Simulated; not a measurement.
# Stretching the Ni chain started as a zigzag, part 2 of 4

Does stretching change the magnetism or the channel count of the Ni chain started as a zigzag?

DFT PBE, plane waves, PAW; relaxation of a chain's period (the session's first sound run).

So far, absolute moment (μB): step 2 (the relaxed wire) 2.09.

## Step 3: At a strained period, period over the relaxed period 0.88, k-mesh 1×1×40

This step: DFT PBE, plane waves, PAW; relaxation at a fixed period.

The period is set to 0.88 times the relaxed one and the atoms relax within it: the two rows can move towards or away from each other, so bond angles take up part of the strain.

The cell differs from the one that the last finished run ended in (c 2.308 → 2.031 Å).

input.yaml

```yaml
crystal:
  lattice:
    - [9.0, 0.0, 0.0]
    - [0.0, 7.5, 0.0]
    - [0.0, 0.0, 2.0306209538]
  atoms:
    - { symbol: Ni, position: [0.389108032, 0.5, 0.0], spin: 0.95 }
    - { symbol: Ni, position: [0.610891968, 0.5, 0.5], spin: 0.95 }
magnetization:
  spin_polarized: true
kpoints:
  mp_grid: { grid: [1, 1, 40] }
scf:
  occupations: { method: fermi_dirac, width: 0.05 }
hamiltonian:
  xc: pbe
relax:
  max_steps: 40
```

Launch:

```console
> dft run input.yaml --threads 4 --pin off --max-ram 8192MiB --backend cpu --events-out ev --progress --plain --runs-dir out
```

Numbers of over 12 decimals in the logs are rounded to 6 here.

What it wrote:

```text
[...]
Crystal: 2 atoms, lattice volume = 137.067 Å³
Basis set: ecut = 420 eV, 2693 PW (Γ), exchange–correlation on 128×108×30 points (8 copies of the dense FFT grid, shifted against one another)
Bands: 23, of which v1, the nominal top of the filled ones, is band 18 counted from 1 (17 counted from 0)
Symmetry: 8 space group operations
[...]
k-points: 21 of 40
[...]
Starting moments: Σ|m| = 1.9 μB on 2 of 2 sites
[...]
SCF iter   1: F=—  HF=-11671.553358 eV  |F-HF|=—  |Δ(HF+E_count)|=         —  Δρ=2.23e-2 (↑2.23e-2 ↓1.67e-2)  dr2=2.89e0  dr2_m=1.05e-1  M=1.930 μB ∫|m|=1.979 μB  β_m=0.30  ethr=3.10e-3  ⟨swp⟩=6.0  Hψ=4873  notcnv=0
[...]
SCF iter  11: F=-11674.780087 eV  HF=-11674.780087 eV  |F-HF|=1.88e-8  |Δ(HF+E_count)|=   1.46e-8  Δρ=6.34e-6 (↑1.36e-6 ↓6.34e-6)  dr2=2.52e-8  dr2_m=1.06e-8  M=1.735 μB ∫|m|=1.831 μB  ethr=3.08e-10  ⟨swp⟩=1.9  Hψ=2852  notcnv=0
SCF 1 converged in 11 iterations: F = -11674.780087 eV  dr2 = 2.52e-8
[...]
relax step   1: F+E_penalty+E_count = -11674.78008699 eV  Δ(F+E_penalty+E_count) = +0.000e0 eV  max|allowed force component| = 1.307e0 eV/Å  Δτ_max = 0.0000 Å  (11 SCF iters, dr2 threshold 2.50e-6 eV, accepted)
[...]
SCF iter   6: F=-11674.833969 eV  HF=-11674.833973 eV  |F-HF|=3.54e-6  |Δ(HF+E_count)|=   4.32e-5  Δρ=5.23e-5 (↑2.00e-5 ↓5.23e-5)  dr2=3.94e-6  dr2_m=5.93e-7  M=1.743 μB ∫|m|=1.844 μB  ethr=1.78e-8  ⟨swp⟩=1.9  Hψ=3450  notcnv=0
SCF 2 converged in 6 iterations: F = -11674.833969 eV  dr2 = 3.94e-6
relax step   2: F+E_penalty+E_count = -11674.83396908 eV  Δ(F+E_penalty+E_count) = -5.388e-2 eV  max|allowed force component| = 8.553e-1 eV/Å  Δτ_max = 0.0251 Å  (6 SCF iters, dr2 threshold 1.00e-4 eV, accepted)
SCF iter   1: F=—  HF=-11674.890617 eV  |F-HF|=—  |Δ(HF+E_count)|=         —  Δρ=5.35e-3 (↑4.19e-3 ↓5.35e-3)  dr2=8.19e-2  dr2_m=1.11e-2  M=1.761 μB ∫|m|=1.864 μB  β_m=0.30  ethr=2.15e-3  ⟨swp⟩=4.9  Hψ=3299  notcnv=0  defer=2
[...]
SCF iter   7: F=-11674.879344 eV  HF=-11674.879344 eV  |F-HF|=1.97e-8  |Δ(HF+E_count)|=   2.84e-6  Δρ=3.56e-5 (↑9.81e-6 ↓3.56e-5)  dr2=5.76e-7  dr2_m=4.19e-7  M=1.747 μB ∫|m|=1.865 μB  ethr=5.09e-9  ⟨swp⟩=1.9  Hψ=2983  notcnv=0
SCF 3 converged in 7 iterations: F = -11674.879344 eV  dr2 = 5.76e-7
relax step   3: F+E_penalty+E_count = -11674.87934402 eV  Δ(F+E_penalty+E_count) = -4.537e-2 eV  max|allowed force component| = 6.572e-2 eV/Å  Δτ_max = 0.0511 Å  (7 SCF iters, dr2 threshold 4.57e-5 eV, accepted)
[...]
relax step   4: F+E_penalty+E_count = -11674.87967242 eV  Δ(F+E_penalty+E_count) = -3.284e-4 eV  max|allowed force component| = 1.698e-3 eV/Å  Δτ_max = 0.0049 Å  (6 SCF iters, dr2 threshold 2.70e-7 eV, accepted)
[...]
SCF iter   2: F=-11674.879672 eV  HF=-11674.879672 eV  |F-HF|=1.04e-9  |Δ(HF+E_count)|=   1.60e-8  Δρ=5.79e-6 (↑1.35e-6 ↓5.79e-6)  dr2=1.29e-8  dr2_m=1.09e-8  M=1.748 μB ∫|m|=1.867 μB  ethr=2.55e-11  ⟨swp⟩=2.0  Hψ=3000  notcnv=0
SCF 5 converged in 2 iterations: F = -11674.879672 eV  dr2 = 1.29e-8
relax step   5: F+E_penalty+E_count = -11674.87967242 eV  Δ(F+E_penalty+E_count) = -6.909e-9 eV  max|allowed force component| = 1.765e-3 eV/Å  Δτ_max = 0.0000 Å  (2 SCF iters, accepted)
SCF converged after 2 iterations
Magnetization: 1.7477 μB (18.8739 up, 17.1261 down)
Absolute magnetization: 1.8674 μB (∫|ρ↑−ρ↓|, with the PAW one-centre terms)
[...]
Per-site moments (μB) at R_I (Å): [(0.871767, 0.837631), (0.871767, 0.837631)]
Free energy (F): -11674.879672 eV
[...]
Internal energy: -11674.838569 eV  (E = F + TS)
E sigma→0 (E₀):  -11674.859121 eV
Entropy (-TS):   -0.041104 eV (-20.552 meV/atom)
Fermi energy:    -1.178589 eV
[...]
--- Forces (eV/Å), atoms counted from 1 ---
  atom   1  Ni    -0.00176549     0.00000000     0.00000000
  atom   2  Ni     0.00176549    -0.00000000    -0.00000000
  max |Σ_I F_I| component: 0.00e0 eV/Å
--- Relaxed structure (5 steps of the walk, 5 accepted, 0 SCFs on fresh bases) ---
  F+E_penalty+E_count = -11674.87967242 eV   max|allowed force component| = 1.765e-3 eV/Å
  atoms:
    - { symbol: Ni, position: [0.380097, 0.500000, 0] }
    - { symbol: Ni, position: [0.619903, 0.500000, 0.500000] }
```

Run time: 9.5 s. Hardware: 4 threads of Arm Neoverse V1, shared host; peak memory 0.47 GiB.

Step by step:

```csv
step,energy less that of the first step (eV),largest force component (eV/Å)
1,0.0000,1.3066
2,-0.0539,0.8553
3,-0.0993,0.0657
4,-0.0996,0.0017
5,-0.0996,0.0018
```

Forces are held to the 8 operations that the run works with; a distortion that breaks them can't arise in this run.

The atoms that moved most (Å):

```csv
atom,dx,dy,dz,length
Ni1,-0.081,0.000,0.000,0.081
Ni2,0.081,0.000,0.000,0.081
```

The relaxed structure:

```cif
data_structure
_symmetry_space_group_name_H-M 'P 1'
_symmetry_Int_Tables_number 1
_cell_length_a 9.0000
_cell_length_b 7.5000
_cell_length_c 2.0306
_cell_angle_alpha 90.000
_cell_angle_beta 90.000
_cell_angle_gamma 90.000
_cell_volume 137.07
loop_
_atom_site_label
_atom_site_type_symbol
_atom_site_fract_x
_atom_site_fract_y
_atom_site_fract_z
_atom_site_occupancy
Ni1 Ni 0.38010 0.50000 0.00000 1
Ni2 Ni 0.61990 0.50000 0.50000 1
```

Numbers from this step:

| Property | Result |
| --- | --- |
| energy at zero smearing | -11674.8591 eV |
| total moment | 1.748 μB |
| absolute moment | 1.867 μB |

The relaxation ends 50 meV an atom lower, with a largest force component of 0.0018 eV/Å.

## Step 4: At a set period, period over the relaxed period 0.88, k-mesh 1×1×40

This step: DFT PBE, plane waves, PAW; channels and complex bands of a perfect chain.

The period is set to 0.88 times the relaxed one: the two rows can move towards or away from each other, so bond angles take up part of the strain.

input.yaml, the sections that differ from step 3:

```yaml
crystal:
  lattice:
    - [9.0, 0.0, 0.0]
    - [0.0, 7.5, 0.0]
    - [0.0, 0.0, 2.0306209538]
  atoms:
    - { symbol: Ni, position: [0.3800965087, 0.5, 0.0], spin: 0.87 }
    - { symbol: Ni, position: [0.6199034913, 0.5, 0.5], spin: 0.87 }
output:
  transmission:
    e_range: [-2, 2]
    de: 0.035
    kmesh: [1, 1]
    reduced_basis: true
    leads: [[0, 0]]
  stress: true
# magnetization, kpoints, scf, hamiltonian: as in step 3
# relax: removed
```

What it wrote:

```text
[...]
Crystal: 2 atoms, lattice volume = 137.067 Å³
Basis set: ecut = 420 eV, 2693 PW (Γ)
Bands: 23, of which v1, the nominal top of the filled ones, is band 18 counted from 1 (17 counted from 0)
Symmetry: 8 space group operations
[...]
k-points: 21 of 40
[...]
Starting moments: Σ|m| = 1.74 μB on 2 of 2 sites
[...]
SCF iter   1: F=—  HF=-11671.748958 eV  |F-HF|=—  |Δ(HF+E_count)|=         —  Δρ=2.88e-2 (↑2.88e-2 ↓1.67e-2)  dr2=2.57e0  dr2_m=2.78e-1  M=1.966 μB ∫|m|=2.023 μB  β_m=0.30  ethr=3.10e-3  ⟨swp⟩=6.2  Hψ=4867  notcnv=0
[...]
SCF iter  11: F=-11674.879683 eV  HF=-11674.879683 eV  |F-HF|=4.95e-10  |Δ(HF+E_count)|=   1.37e-8  Δρ=9.96e-7 (↑2.64e-7 ↓9.96e-7)  dr2=1.00e-9  dr2_m=3.24e-10  M=1.748 μB ∫|m|=1.867 μB  ethr=1.21e-10  ⟨swp⟩=4.8  Hψ=3834  notcnv=0
SCF 1 converged in 11 iterations: F = -11674.879683 eV  dr2 = 1.00e-9
[...]
the search or the solves at the SCF's close seem to have found levels that the self-consistency loop had missed (the run counts 2). By its estimate they hold under 1e-12 electrons; where the run keeps them, the occupations were computed again with them
transmission: 6 of 36 steps passed
transmission: 9 of 36 steps passed
[...]
transmission: 36 of 36 steps passed
SCF converged after 11 iterations
Magnetization: 1.7477 μB (18.8738 up, 17.1262 down)
Absolute magnetization: 1.8674 μB (∫|ρ↑−ρ↓|, with the PAW one-centre terms)
[...]
Per-site moments (μB) at R_I (Å): [(0.871757, 0.837631), (0.871757, 0.837631)]
Free energy (F): -11674.879683 eV
[...]
Internal energy: -11674.838570 eV  (E = F + TS)
E sigma→0 (E₀):  -11674.859126 eV
Entropy (-TS):   -0.041113 eV (-20.556 meV/atom)
Fermi energy:    -1.178623 eV
[...]
--- Stress (GPa, compression-positive) ---
        0.138531      -0.000000       0.000000
       -0.000000      -0.122896       0.000000
        0.000000       0.000000      11.128080
  P = ⅓ Tr σ = 3.7146 GPa (37.146 kbar)
--- Band table (eV; the first three rows and the last of 42) ---
  k-point 0 ↑: bands = [... 14 lower, -2.4961, -2.0145, -1.7588, -1.6557, -1.5719, -1.4340, 0.2664, 0.5420, ... 1 higher]
  k-point 1 ↑: bands = [... 14 lower, -2.4959, -2.0968, -1.6794, -1.6780, -1.6168, -1.4817, 0.3199, 0.6001, ... 1 higher]
  k-point 2 ↑: bands = [... 14 lower, -2.4962, -2.2471, -1.7476, -1.7388, -1.6096, -1.5306, 0.4683, 0.7603, ... 1 higher]
  k-point 20 ↓: bands = [... 14 lower, -1.2872, -1.2872, -0.7633, -0.7633, 3.6927, 3.6927, 8.8284, 8.8284, ... 1 higher]
--- Transmission ---
  basis      : 595 plane waves across, 3 finite elements along
  points     : 1, standing for a mesh of 1 x 1
  filling    : by the input's occupations and mesh, since the crystals that have channels conduct as metals do. If one of these is a semiconductor, that mesh has misplaced its level
  energies   : 115 from -2.000000 to 1.990000 eV about the Fermi level, 0.035000 eV apart; the leads are filled to 0.000000 eV, and channels, transmission and decay are at -0.005000 eV
  crystal 0  : Ni2, at the sites [0, 0], period 2.0306 Å: whole cells are its period
    offset         : up to 0.0000 Å between an atom of the period and one for which it stands
    filled         : 8.9 meV over the level at which it is neutral
    channels       : 2.000000e0 up, 8.000000e0 down
    conductance    : 5.2644e14 S/m² at 300 K; may be off by some 0.0 % by where its bands' edges are placed, 0.9 % from the distance to neutral
```

Wall time 75 s (4 threads); peak memory 0.72 GiB.

In the SCF lines HF is the Harris–Foulkes energy and dr2 the Hartree energy of the density residual, in eV; the loop may stop once dr2 is under the threshold and the program's other checks hold. Hψ counts applications of the Hamiltonian.

Numbers from this step:

```yaml
channels_at_the_energy_nearest_the_fermi_level_spin_up: 2
channels_at_the_energy_nearest_the_fermi_level_spin_down: 8
conductance_of_the_lead_as_this_run_defines_it: 4.586 G₀
band_gap: 0 eV
```

Table of open channels of the lead by energy, zero at the Fermi level:

```csv
energy (eV),spin up,spin down
-2.000,5,3
-1.895,5,3
-1.790,5,4
-1.685,7,4
-1.615,7,6
-1.510,7,4
-1.405,10,5
-1.300,9,5
-1.195,9,5
-1.090,9,5
-0.985,11,5
-0.915,11,5
-0.810,8,8
-0.705,6,10
-0.600,6,10
-0.495,5,10
-0.390,3,9
-0.285,3,8
-0.215,2,8
-0.110,2,6
-0.005,2,8
0.100,2,6
0.205,2,6
0.310,2,7
0.415,2,7
0.485,2,5
0.590,2,5
0.695,2,5
0.800,2,3
0.905,2,2
1.010,2,2
1.115,2,2
1.185,2,2
1.290,2,2
1.395,2,2
1.500,3,2
1.605,3,3
1.710,3,3
1.815,4,4
1.885,4,4
```

At the computed energy nearest the Fermi level there are 2 spin-up and 8 spin-down channels, and the thermal average gives 4.59 G₀.

## Step 5: At a strained period, period over the relaxed period 0.92, k-mesh 1×1×38

This step: DFT PBE, plane waves, PAW; relaxation at a fixed period.

The period is set to 0.92 times the relaxed one and the atoms relax within it: the two rows can move towards or away from each other, so bond angles take up part of the strain.

The cell differs from the one that the last finished run ended in (c 2.031 → 2.123 Å).

input.yaml, the sections that differ from step 4:

```yaml
crystal:
  lattice:
    - [9.0, 0.0, 0.0]
    - [0.0, 7.5, 0.0]
    - [0.0, 0.0, 2.1229219062]
  atoms:
    - { symbol: Ni, position: [0.389108032, 0.5, 0.0], spin: 0.95 }
    - { symbol: Ni, position: [0.610891968, 0.5, 0.5], spin: 0.95 }
kpoints:
  mp_grid: { grid: [1, 1, 38] }
relax:
  max_steps: 40
# magnetization, scf, hamiltonian: as in step 4
# output: removed
```

What it wrote:

```text
[...]
Crystal: 2 atoms, lattice volume = 143.297 Å³
Basis set: ecut = 420 eV, 2833 PW (Γ), exchange–correlation on 128×108×30 points (8 copies of the dense FFT grid, shifted against one another)
Bands: 23, of which v1, the nominal top of the filled ones, is band 18 counted from 1 (17 counted from 0)
Symmetry: 8 space group operations
[...]
k-points: 20 of 38
[...]
--- Forces (eV/Å), atoms counted from 1 ---
  atom   1  Ni     0.00599530    -0.00000000    -0.00000000
  atom   2  Ni    -0.00599530     0.00000000     0.00000000
  max |Σ_I F_I| component: 8.67e-19 eV/Å
--- Relaxed structure (5 steps of the walk, 5 accepted, 0 SCFs on fresh bases) ---
  F+E_penalty+E_count = -11675.19988837 eV   max|allowed force component| = 5.995e-3 eV/Å
  atoms:
    - { symbol: Ni, position: [0.383464, 0.500000, 0] }
    - { symbol: Ni, position: [0.616536, 0.500000, 0.500000] }
[key lines of the parts left out:]
SCF converged after 2 iterations
Magnetization: 1.7850 μB (18.8925 up, 17.1075 down)
Free energy (F): -11675.199888 eV
Fermi energy:    -1.256752 eV
```

Wall time 10 s (4 threads); peak memory 0.47 GiB.

Relaxation path:

```csv
step,energy less that of the first step (eV),largest force component (eV/Å)
1,0.0000,0.7941
2,-0.0210,0.4874
3,-0.0360,0.0770
4,-0.0365,0.0059
5,-0.0365,0.0060
```

The run keeps the 8 symmetry operations that it works with, so distortions that break them were not tested.

The atoms that moved most (Å):

```csv
atom,dx,dy,dz,length
Ni1,-0.051,0.000,0.000,0.051
Ni2,0.051,0.000,0.000,0.051
```

Final coordinates:

```xyz
2
Lattice="9.0000 0.0000 0.0000 0.0000 7.5000 0.0000 0.0000 0.0000 2.1229" Properties=species:S:1:pos:R:3
Ni    3.4512    3.7500    0.0000
Ni    5.5488    3.7500    1.0615
```

The relaxation ends 18 meV an atom lower, with a largest force component of 0.0060 eV/Å.

## Step 6: At a set period, period over the relaxed period 0.92, k-mesh 1×1×38

This step: DFT PBE, plane waves, PAW; channels and complex bands of a perfect chain.

The period is set to 0.92 times the relaxed one: the two rows can move towards or away from each other, so bond angles take up part of the strain.

input.yaml, the sections that differ from step 5:

```yaml
crystal:
  lattice:
    - [9.0, 0.0, 0.0]
    - [0.0, 7.5, 0.0]
    - [0.0, 0.0, 2.1229219062]
  atoms:
    - { symbol: Ni, position: [0.3834642703, 0.5, 0.0], spin: 0.89 }
    - { symbol: Ni, position: [0.6165357297, 0.5, 0.5], spin: 0.89 }
output:
  transmission:
    e_range: [-2, 2]
    de: 0.035
    kmesh: [1, 1]
    reduced_basis: true
    leads: [[0, 0]]
  stress: true
# magnetization, kpoints, scf, hamiltonian: as in step 5
# relax: removed
```

What it wrote:

```text
[...]
Crystal: 2 atoms, lattice volume = 143.297 Å³
Basis set: ecut = 420 eV, 2833 PW (Γ)
Bands: 23, of which v1, the nominal top of the filled ones, is band 18 counted from 1 (17 counted from 0)
Symmetry: 8 space group operations
[...]
k-points: 20 of 38
[...]
Starting moments: Σ|m| = 1.78 μB on 2 of 2 sites
[...]
--- Transmission ---
  basis      : 595 plane waves across, 3 finite elements along
  points     : 1, standing for a mesh of 1 x 1
[...]
crystal 0  : Ni2, at the sites [0, 0], period 2.1229 Å: whole cells are its period
[...]
filled         : 8.8 meV under the level at which it is neutral
    channels       : 2.000000e0 up, 7.000000e0 down
[...]
[key lines of the parts left out:]
SCF converged after 12 iterations
Magnetization: 1.7850 μB (18.8925 up, 17.1075 down)
Free energy (F): -11675.199905 eV
Fermi energy:    -1.256788 eV
P = ⅓ Tr σ = 1.9613 GPa (19.613 kbar)
```

Elapsed: 74 s, on 4 threads; peak memory 0.7 GiB.

At the computed energy nearest the Fermi level there are 2 spin-up and 7 spin-down channels, and the thermal average gives 4.51 G₀.

## Step 7: At a strained period, period over the relaxed period 0.96, k-mesh 1×1×37

This step: DFT PBE, plane waves, PAW; relaxation at a fixed period.

The period is set to 0.96 times the relaxed one and the atoms relax within it: the two rows can move towards or away from each other, so bond angles take up part of the strain.

The cell differs from the one that the last finished run ended in (c 2.123 → 2.215 Å).

input.yaml, the sections that differ from step 6:

```yaml
crystal:
  lattice:
    - [9.0, 0.0, 0.0]
    - [0.0, 7.5, 0.0]
    - [0.0, 0.0, 2.2152228587]
  atoms:
    - { symbol: Ni, position: [0.389108032, 0.5, 0.0], spin: 0.95 }
    - { symbol: Ni, position: [0.610891968, 0.5, 0.5], spin: 0.95 }
kpoints:
  mp_grid: { grid: [1, 1, 37] }
relax:
  max_steps: 40
# magnetization, scf, hamiltonian: as in step 6
# output: removed
```

What it wrote:

```text
[...]
Crystal: 2 atoms, lattice volume = 149.528 Å³
Basis set: ecut = 420 eV, 2957 PW (Γ), exchange–correlation on 128×108×30 points (8 copies of the dense FFT grid, shifted against one another)
Bands: 23, of which v1, the nominal top of the filled ones, is band 18 counted from 1 (17 counted from 0)
Symmetry: 8 space group operations
[...]
k-points: 19 of 37
[...]
--- Forces (eV/Å), atoms counted from 1 ---
  atom   1  Ni    -0.00015742     0.00000000     0.00000000
  atom   2  Ni     0.00015742     0.00000000     0.00000000
  max |Σ_I F_I| component: 5.42e-20 eV/Å
--- Relaxed structure (4 steps of the walk, 4 accepted, 0 SCFs on fresh bases) ---
  F+E_penalty+E_count = -11675.35608783 eV   max|allowed force component| = 1.574e-4 eV/Å
  atoms:
    - { symbol: Ni, position: [0.386480, 0.5, 0.0] }
    - { symbol: Ni, position: [0.613520, 0.5, 0.5] }
[key lines of the parts left out:]
SCF converged after 6 iterations
Magnetization: 1.8322 μB (18.9161 up, 17.0839 down)
Free energy (F): -11675.356088 eV
Fermi energy:    -1.328377 eV
```

Wall time 8.4 s (4 threads); peak memory 0.48 GiB; 31 s of CPU time.

The steps of the relaxation:

```csv
step,energy less that of the first step (eV),largest force component (eV/Å)
1,0.0000,0.3763
2,-0.0052,0.2323
3,-0.0086,0.0153
4,-0.0086,0.0002
```

The run keeps the 8 symmetry operations that it works with, so distortions that break them were not tested.

The atoms that moved most (Å):

```csv
atom,dx,dy,dz,length
Ni1,-0.024,0.000,0.000,0.024
Ni2,0.024,0.000,0.000,0.024
```

Final coordinates:

```
Ni
1.0
     9.00000    0.00000    0.00000
     0.00000    7.50000    0.00000
     0.00000    0.00000    2.21522
Ni
2
Direct
  0.38648 0.50000 0.00000
  0.61352 0.50000 0.50000
```

The relaxation ends 4.3 meV an atom lower, with a largest force component of 1.6e-4 eV/Å.

## Step 8: The chain at a fixed length, period over the relaxed period 0.96, k-mesh 1×1×37

This step: DFT PBE, plane waves, PAW; channels and complex bands of a perfect chain.

The period is set to 0.96 times the relaxed one: the two rows can move towards or away from each other, so bond angles take up part of the strain.

input.yaml, the sections that differ from step 7:

```yaml
crystal:
  lattice:
    - [9.0, 0.0, 0.0]
    - [0.0, 7.5, 0.0]
    - [0.0, 0.0, 2.2152228587]
  atoms:
    - { symbol: Ni, position: [0.3864795422, 0.5, 0.0], spin: 0.91 }
    - { symbol: Ni, position: [0.6135204578, 0.5, 0.5], spin: 0.91 }
output:
  transmission:
    e_range: [-2, 2]
    de: 0.035
    kmesh: [1, 1]
    reduced_basis: true
    leads: [[0, 0]]
  stress: true
# magnetization, kpoints, scf, hamiltonian: as in step 7
# relax: removed
```

What it wrote:

```text
[...]
Crystal: 2 atoms, lattice volume = 149.528 Å³
Basis set: ecut = 420 eV, 2957 PW (Γ)
Bands: 23, of which v1, the nominal top of the filled ones, is band 18 counted from 1 (17 counted from 0)
Symmetry: 8 space group operations
[...]
k-points: 19 of 37
[...]
Starting moments: Σ|m| = 1.82 μB on 2 of 2 sites
[...]
--- Transmission ---
  basis      : 595 plane waves across, 3 finite elements along
  points     : 1, standing for a mesh of 1 x 1
[...]
crystal 0  : Ni2, at the sites [0, 0], period 2.2152 Å: whole cells are its period
[...]
filled         : 8.2 meV under the level at which it is neutral
    channels       : 2.000000e0 up, 7.000000e0 down
[...]
[key lines of the parts left out:]
SCF converged after 11 iterations
Magnetization: 1.8322 μB (18.9161 up, 17.0839 down)
Free energy (F): -11675.356123 eV
Fermi energy:    -1.328385 eV
P = ⅓ Tr σ = 0.7687 GPa (7.687 kbar)
```

Elapsed: 74 s, on 4 threads; peak memory 0.69 GiB.

At the computed energy nearest the Fermi level there are 2 spin-up and 7 spin-down channels, and the thermal average gives 4.48 G₀.

(Continued in part 3 of 4.)

[Logs are printed without paths, hosts, clocks, repeated set-up lines and the standing remarks that a program may print on its own settings, such as how far it seeks lower states.]

[Hosts, paths, dates, database ids (printed as entryN), source tags and the programs' standing remarks are cut or masked in the printed files.]
